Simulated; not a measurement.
# Rb3Sb (model cell, started as anti-ReO3 type): a soft mode frozen in, part 3 of 3

Which phase does Rb3Sb (model cell, started as anti-ReO3 type) fall into along its unstable mode, and how much energy does it gain?

DFT PBEsol, scalar-relativistic, plane waves, PAW; PAW set soft_1.

So far. Step 5 (Energy along the mode, all amplitudes (two of the runs …): The lowest of the steps tried is at 0.45 Å, 2.05 meV/atom below the parent; the bottom of the well need not coincide with a step. Step 7 (The new phase in its own primitive cell): The largest force component left is 0.11 meV/Å and the pressure is -0.001 GPa, within the tolerances set. The cell now holds 66.87 Å³/atom. The relaxed cell has a = 8.324, c = 26.744 Å (conventional setting).

The structure was built from a prototype and need not be the compound's stable phase.

### Step 8. Modes of the new phase

A relaxed structure may still be a saddle point, so its zone-centre modes are computed. No field response is asked, since the mesh shows no gap.

input.yaml reads:

```yaml
crystal:
  lattice:
    - [4.1621682273, 2.4030289465, 8.91456646]
    - [-4.1621682273, 2.4030289465, 8.91456646]
    - [0.0, -4.8060578929, 8.91456646]
  atoms:
    - { symbol: Sb, position: [0.0, 0.0, 0.0] }
    - { symbol: Sb, position: [0.5, 0.5, 0.5] }
    - { symbol: Rb, position: [0.25, 0.9103444826, 0.5896555174] }
    - { symbol: Rb, position: [0.75, 0.0896555174, 0.4103444826] }
    - { symbol: Rb, position: [0.5896555174, 0.25, 0.9103444826] }
    - { symbol: Rb, position: [0.4103444826, 0.75, 0.0896555174] }
    - { symbol: Rb, position: [0.0896555174, 0.4103444826, 0.75] }
    - { symbol: Rb, position: [0.9103444826, 0.5896555174, 0.25] }
kpoints:
  mp_grid: { grid: [6, 6, 6] }
hamiltonian:
  xc: pbesol
  pseudopotentials: { kind: paw, paw: { folder: soft_1 }, xc_functional: pbe }
scf:
  occupations: { method: methfessel_paxton, width: 0.2 }
output:
  eigenvalues: true
phonons:
  method: dfpt
```

On the command line:

```console
> dft run input.yaml --threads 4 --pin off --max-ram 10240MiB --backend cpu --events-out ev --progress --plain --runs-dir out
```

Numbers of over 12 decimals in the logs are rounded to 6 here.

Log:

```text
[...]
Crystal: 8 atoms, lattice volume = 534.971 Å³
Basis set: ecut = 420 eV, 10367 PW (Γ), exchange–correlation on 144×144×144 points (8 copies of the dense FFT grid, shifted against one another)
Bands: 51, of which v1, the nominal top of the filled ones, is band 42 counted from 1 (41 counted from 0)
Symmetry: 12 space group operations
k-points: 112 of 216 (irreducible under 1 space group operation, time reversal used)
[...]
SCF iter   1: F=—  HF=-32121.957785 eV  |F-HF|=—  |Δ(HF+E_count)|=         —  Δρ=2.21e-2  dr2=4.55e0  ethr=3.10e-3  ⟨swp⟩=9.4  Hψ=26560  notcnv=0
[...]
SCF iter  14: F=-32120.175514 eV  HF=-32120.175514 eV  |F-HF|=7.28e-12  |Δ(HF+E_count)|=  7.28e-12  S|Δr|=    0.00e0  Δρ=1.71e-8  dr2=5.18e-12  ethr=1.00e-12  ⟨swp⟩=16.3  Hψ=35476  notcnv=0
SCF 1 converged in 14 iterations: F = -32120.175514 eV  dr2 = 5.18e-12
[...]
DFPT response loops at Γ: preconditioner auto → none (partly filled bands, converged f_vac=0.218); β = 0.50; Broyden in place of MSR1
SCF converged after 14 iterations
[...]
Free energy (F): -32120.175514 eV
[...]
Internal energy: -32120.199898 eV  (E = F + TS)
E sigma→0 (E₀):  -32120.181610 eV
Entropy (-TS):   0.024384 eV (3.048 meV/atom)
Fermi energy:    2.573128 eV
[...]
--- Band table (eV; the first three rows and the last of 112) ---
  k-point 0: bands = [... 38 lower, 1.9405, 2.1390, 2.4351, 2.4351, 2.4757, 3.9193, 4.0960, 4.5161, ... 5 higher]
  k-point 1: bands = [... 38 lower, 1.9293, 2.1560, 2.3588, 2.4100, 2.6904, 3.8864, 3.9999, 4.5566, ... 5 higher]
  k-point 2: bands = [... 38 lower, 1.8912, 2.1180, 2.1921, 2.2628, 3.1692, 3.7373, 4.1163, 4.3804, ... 5 higher]
  k-point 111: bands = [... 38 lower, 2.1634, 2.1634, 2.1634, 2.1634, 3.2729, 3.2729, 4.6151, 4.6151, ... 5 higher]
--- Phonons (Γ-DFPT): 4 representative perturbations + reference, on 112 of 216 k-points (Σ response iterations 14) ---
  k mesh reduced under 1 symmetry operation, with k and −k counted as one. Each operation leaves every solved perturbation unchanged. A smaller set is not used because it would not reduce the number of displacements times k-points to solve
  ASR residual: 9.191e-5 → 0.000e0 eV/Å²; symmetrization residual: 4.071e-5 eV/Å²
  ASR residual per site (eV/Å²): 5.99e-5 5.99e-5 7.55e-5 7.55e-5 7.55e-5 7.55e-5 9.19e-5 9.19e-5
  Γ frequencies (cm⁻¹): 0.00 0.00 0.00 1.35 1.35 20.54 20.54 32.84 42.09 42.09 43.18 45.58 51.65 51.65 51.85 75.81 75.81 78.51 78.51 85.33 89.26 98.62 98.62 105.89
  non-analytic LO–TO correction: not included (Born effective charges unavailable; polar crystals: no LO–TO splitting at Γ)
```

Wall time 12 min (4 threads of Arm Neoverse V1, shared host); peak memory 7.3 GiB; 45 min of CPU time.

This step gave:

| Item | Value |
| --- | --- |
| sum-rule residual before enforcement | 9.19e-5 eV/Å² |
| point group | -3m |
| highest optical mode at the zone centre (no LO-TO term) | 105.9 cm⁻¹ |
| lowest optical zone-centre mode | 1.35 cm⁻¹ |

Patterns of degenerate modes are one choice out of their space. The modes at Γ (shares of kinetic energy by element, %):

```
mode  frequency (cm⁻¹)  symmetry  Sb %  Rb %
   1               0.0  acoustic    32    68
   2               0.0  acoustic    32    68
   3               0.0  acoustic    32    68
   4               1.4        Eu    15    85
   5               1.4        Eu    15    85
   6              20.5        Eg     0   100
   7              20.5        Eg     0   100
   8              32.8       A2u    23    77
   9              42.1        Eu    42    58
  10              42.1        Eu    42    58
  11              43.2       A1u    19    81
  12              45.6       A2g     0   100
  13              51.6        Eg     0   100
  14              51.6        Eg     0   100
  15              51.9       A1g     0   100
  16              75.8        Eu    75    25
  17              75.8        Eu    75    25
  18              78.5        Eg     0   100
  19              78.5        Eg     0   100
  20              85.3       A2g     0   100
  21              89.3       A1u    81    19
  22              98.6        Eu    36    64
  23              98.6        Eu    36    64
  24             105.9       A2u    45    55
```

Displacements in mode 7 (20.5 cm⁻¹), the largest set to 1:
```
Sb1  0.00  0.00  0.00
Sb2  0.00  0.00  0.00
Rb3  0.70  0.74  1.00
Rb4 -0.70 -0.74 -1.00
Rb5  0.41  0.55 -0.08
Rb6 -0.41 -0.55  0.08
Rb7 -0.38 -0.90  0.92
Rb8  0.38  0.90 -0.92
```

Displacements in mode 15 (51.9 cm⁻¹), the largest set to 1:
```
Sb1  0.00  0.00  0.00
Sb2  0.00  0.00  0.00
Rb3 -0.50  0.87  0.00
Rb4  0.50 -0.87  0.00
Rb5 -0.50 -0.87  0.00
Rb6  0.50  0.87  0.00
Rb7 -1.00  0.00  0.00
Rb8  1.00  0.00  0.00
```

Before it was imposed, the acoustic sum rule was missed by 9.2e-5 eV/Å². Small misses are needed for a sound result but don't prove that mesh and cutoff are converged. The lowest optical mode is real, 1.4 cm⁻¹.

### Step 9. Results

```
unstable mode of the parent                                                      : q = (-0.5, -0.5, -0.5), 12i cm⁻¹
depth at the lowest point sampled                                                : 2.05 meV/atom
largest atomic shift at that point                                               : 0.45 Å
space group reached (within 0.01 Å)                                              : R-3c
energy gained over the parent (first relaxation, on the mesh of the frozen mode) : 30.0 meV/atom
volume per atom, phase reached                                                   : 66.9 Å³
lowest optical zone-centre mode, phase reached                                   : 1.4 cm⁻¹
highest optical mode at the zone centre (no LO-TO term), phase reached           : 106 cm⁻¹
```

Along this mode the structure falls into R-3c, 30.0 meV/atom below the parent. At the parent's cell the well is 2.054 meV/atom deep on the steps tried, with its lowest point at a shift of 0.45 Å. Relaxing atoms and cell changes the gain by +27.90 meV/atom against the lowest step (energies at zero smearing). Most of the total comes from this relaxation. The new phase has no imaginary mode at the zone centre of its cell; other wavevectors were not checked. Of the 4 patterns followed to their end from this parent, this one reaches the lowest energy. Each path keeps the symmetry of its pattern, so a lower phase may lie along a pattern not tried. With no gap, or one that is small against the smearing, the frequencies hang on the k mesh and the smearing, most of all near Kohn anomalies. An optical mode within 15 cm⁻¹ of zero is at the mercy of small errors in the force constants, and even its sign is uncertain. Spin-orbit coupling is left out, which can matter for the heavy elements here. The PAW files were made for PBE and serve the other functionals too. A phonon run warned that its eigensolver left some bands unconverged in a pass. The starting cell was built on a prototype and not taken from a measurement, so the phase need not exist.

[Logs are printed without paths, hosts, clocks, repeated set-up lines and the standing remarks that a program may print on its own settings, such as how far it seeks lower states.]

[Hosts, paths, dates, database ids (printed as entryN), source tags and the programs' standing remarks are cut or masked in the printed files.]
